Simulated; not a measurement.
Records of electronic-structure calculations.

```cif
data_inh
_symmetry_space_group_name_H-M 'Pm-3m'
_symmetry_Int_Tables_number 221
_cell_length_a 3.1750
_cell_length_b 3.1750
_cell_length_c 3.1750
_cell_angle_alpha 90.000
_cell_angle_beta 90.000
_cell_angle_gamma 90.000
_cell_volume 32.01
loop_
_atom_site_label
_atom_site_type_symbol
_atom_site_symmetry_multiplicity
_atom_site_Wyckoff_symbol
_atom_site_fract_x
_atom_site_fract_y
_atom_site_fract_z
_atom_site_occupancy
In1 In 1 a 0.00000 0.00000 0.00000 1
H1 H 1 b 0.50000 0.50000 0.50000 1
_calc_subject 'InH (model cell, started as CsCl type): from the cell to its phonons'
_calc_method 'DFT PBE, scalar-relativistic, plane waves, PAW'
_calc_program 'unnamed code'
_calc_settings_of_one_run 'cutoff 420 eV, 12×12×12 k-mesh, 4×4×4 q-mesh, Methfessel-Paxton occupations, smearing width 0.15 eV'
_calc_cost '4 runs, 2.4 min in all on 4 threads of Arm Neoverse V1, shared host (the runs of this entry)'
_calc_notes 'The structure was built from a prototype and need not be the compound’s stable phase. The program’s warnings: eigensolver not converged and vibrations at or below zero. With no gap, or one that is small against the smearing, the frequencies hang on the k mesh and the smearing, most of all near Kohn anomalies. A phonon run warned that its eigensolver left some bands unconverged in a pass. The starting cell was built on a prototype and not taken from a measurement, so the phase need not exist. These are harmonic frequencies at zero temperature: anharmonic shifts, linewidths and thermal expansion are left out.'
_calc_space_group_after_relaxation_within_0p01_a 'Pm-3m'
_calc_volume_per_atom '16.0 Å³'
_calc_electronic_character 'no gap on this mesh'
_calc_highest_optical_mode_at_the_zone_centre_no_lo_to_term '-529 cm⁻¹'
_calc_lowest_optical_zone_centre_mode '-529 cm⁻¹'
_calc_lowest_mode_on_the_q_mesh_acoustic_modes_at_gamma_apart '-529 cm⁻¹'
_calc_highest_frequency_on_the_path_or_at_a_solved_wavevector '276 cm⁻¹'
_calc_imaginary_modes_on_the_4x4x4_q_mesh 'yes'
```

[Logs are printed without paths, hosts, clocks, repeated set-up lines and the standing remarks that a program may print on its own settings, such as how far it seeks lower states.]

[Hosts, paths, dates, database ids (printed as entryN), source tags and the programs' standing remarks are cut or masked in the printed files.]
